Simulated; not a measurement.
# Calculated records

```
! title: Hf2CF2 MXene monolayer in a perpendicular field
! method: plane-wave DFT, PBE-D4, built-in PAW (and 10 further levels or steps)
! program: unnamed code
! settings of one run: cutoff 420 eV, 18×18×1 k-mesh, smearing width 0.02585 eV, 1 layers, stack Hf2CF2 MXene monolayer, PAW set soft 2
! cost: 18 runs, 3.7 min in all on 4 threads of Intel Xeon Platinum 8488C (Sapphire Rapids), shared host (the runs of this entry)
! notes: The program’s warnings: xc potential rough in thin density. Across the functionals the thickness runs from 5.16 to 5.30 Å; those runs use a coarser k-mesh, so they are to be compared with each other. There is no gap over 0.03 eV, with or without the field. The main runs have no spin polarisation; a magnetic state could lie lower and would change these results. Spin-orbit coupling is left out, which matters for the bands of elements this heavy. The MXene’s terminations sit over the metal atoms of its far layer; the site over carbon or nitrogen, which some compounds prefer, was not run.
! gap without field: none
! work function, upper face: 3.60 eV
! equivalent conductor thickness, atoms held: 5.30 Å
! equivalent conductor thickness, atoms relaxed: 5.93 Å
! equivalent conductor thickness, LDA: 5.30 Å
! equivalent conductor thickness, PBE: 5.29 Å
! equivalent conductor thickness, r2SCAN: 5.20 Å
! equivalent conductor thickness, HSE06: 5.16 Å
CELL_PARAMETERS angstrom
3.26026 0.00000 0.00000
-1.63013 2.82347 0.00000
0.00000 0.00000 23.10486
ATOMIC_POSITIONS crystal
F 0.33333 0.66667 0.38953
Hf 0.66667 0.33333 0.44804
C 0.00000 0.00000 0.50000
Hf 0.33333 0.66667 0.55196
F 0.66667 0.33333 0.61047
```

[Logs are printed without paths, hosts, clocks, repeated set-up lines and the standing remarks that a program may print on its own settings, such as how far it seeks lower states.]

[Hosts, paths, dates, database ids (printed as entryN), source tags and the programs' standing remarks are cut or masked in the printed files.]

[Maps of the electrostatic potential energy from the program leave out the sawtooth potential of an applied field or a dipole correction, so their vacuum need not be flat; planar profiles and work functions include it.]
